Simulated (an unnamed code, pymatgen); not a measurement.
# What does YAl2As2 look like in a diffractometer?

Space group P-3m1 (no. 164), a = 4.4469 Å, c = 6.1560 Å.

```
site  atom    x    y       z
  1a     Y    0    0       0
  2d    As  2/3  1/3  0.7310
  2d    Al  2/3  1/3  0.3251
```

The structure is made up (other elements in a known structure type) and was relaxed with DFT (r2SCAN) in that symmetry; it need not be stable.

Predict the lines for neutrons of λ = 1.5402 Å, 5° to 70° (lines of intensity 0.5 or more), with isotropic B of 0.41 Å² (Y), 0.3 Å² (As) and 0.56 Å² (Al).

```
2θ (°)   d (Å)      I  hkl
14.373  6.1560    3.0  001
23.070  3.8511    2.0  100
27.286  3.2649   76.1  011
28.978  3.0780    6.8  002
37.361  2.4044   80.1  012
40.529  2.2235  100.0  110
43.216  2.0912    2.1  111
44.085  2.0520   13.5  003
47.148  1.9256    0.5  200
49.548  1.8378   25.0  201
50.332  1.8110   17.6  103
50.589  1.8024   14.4  112
56.295  1.6324   38.1  202
60.051  1.5390    6.5  004
61.420  1.5080   45.1  113
63.884  1.4556    0.6  210
65.213  1.4291    0.9  104
65.865  1.4165   31.0  121
66.521  1.4042   11.2  023
```

The strongest lines are 110 at 40.53°, 012 at 37.36° and 011 at 27.29°. These are simulated lines (pymatgen; kinematic powder neutron diffraction, constant wavelength, bound coherent scattering lengths of natural elements, Lorentz factor 1/(sin² θ cos θ), nuclear scattering alone). In this Laue class inequivalent planes fall at the same angle; a line is named by one strong member, which may differ between radiations.

What the underlying runs cost (YAl2As2), all on 4 threads of Arm Neoverse V2, shared host:

| program | run | level | atoms | k-mesh | cutoff | wall time |
| --- | --- | --- | --- | --- | --- | --- |
| pymatgen | neutron powder pattern | – | – | – | – | 1.2 s |
| unnamed code | cell relaxation | r2SCAN | 5 | 7×7×4 | 500 eV | 29 s |

[Logs are printed without paths, hosts, clocks, repeated set-up lines and the standing remarks that a program may print on its own settings, such as how far it seeks lower states.]

[A formula made up here can match a known compound.]
